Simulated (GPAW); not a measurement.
### STM contrast on In2Te2 monolayer

The cell holds 4 atoms: 2 Te and 2 In. Its edges and angles: a = 4.366 Å, b = 4.366 Å, c = 21.585 Å, α = 90.0°, β = 90.0°, γ = 120.0°. Vacuum lies along c.

```xyz
4
Lattice="4.3659 0.0000 0.0000 -2.1830 3.7810 0.0000 0.0000 0.0000 21.5849" Properties=species:S:1:pos:R:3
Te    0.0000    2.5207    8.0000
In    0.0000    0.0000    9.3842
In    0.0000    0.0000   12.2007
Te    0.0000    2.5207   13.5849
```

```yaml
method: GPAW, PAW setups; slab in vacuum (and 1 further level or step)
program: GPAW 26.7.0
settings_of_one_run: mode pw, cutoff 400 eV, PBE, k mesh (9, 9), fermi-dirac smearing, smearing width 0.05 eV, nbands 160, dipole on, probe 5.8 Å, height 4 Å, vac 8 Å, STM (-1, 1) V
cost: 3 runs, 18 min in all on 1 thread of Arm Neoverse V1, shared host (the runs of this entry)
notes: The images are of Tersoff-Hamann type: an s-wave tip, no tip-sample forces, heights closer than in a microscope. The layer’s cell and atoms come from the relaxation; spin-orbit coupling and temperature are left out.
work_function_upper_and_lower_face_fermi_level_placed_in_the_gap_by_the_smearing: 4.673 and 4.681 eV
ionisation_energy_from_the_upper_face_highest_filled_level_on_the_mesh: 5.42 eV
electron_affinity_from_the_upper_face_lowest_empty_kohn_sham_level_on_the_mesh: 4.04 eV
dipole_along_the_normal: 9.2e-5 e Å, near the numerical noise
corrugation_at_minus_1_v: 0.332 Å
corrugation_at_1_v: 0.341 Å
```

The tip height varies by 0.33 to 0.34 Å over the cell, much the same at every bias tried. Negative sample bias images filled states, positive bias empty ones. The levels nearest the Fermi level on the mesh lie 1.38 eV apart, so the slab is gapped there: the smearing puts the Fermi level inside the gap, and from either face the ionisation energy is the work function plus 0.74 eV. Both are Kohn-Sham levels on the mesh, and semilocal gaps are too small, so the affinity tends to come out too large and the ionisation energy too small.

[Logs are printed without paths, hosts, clocks, repeated set-up lines and the standing remarks that a program may print on its own settings, such as how far it seeks lower states.]

[Hosts, paths, dates, database ids (printed as entryN), source tags and the programs' standing remarks are cut or masked in the printed files.]
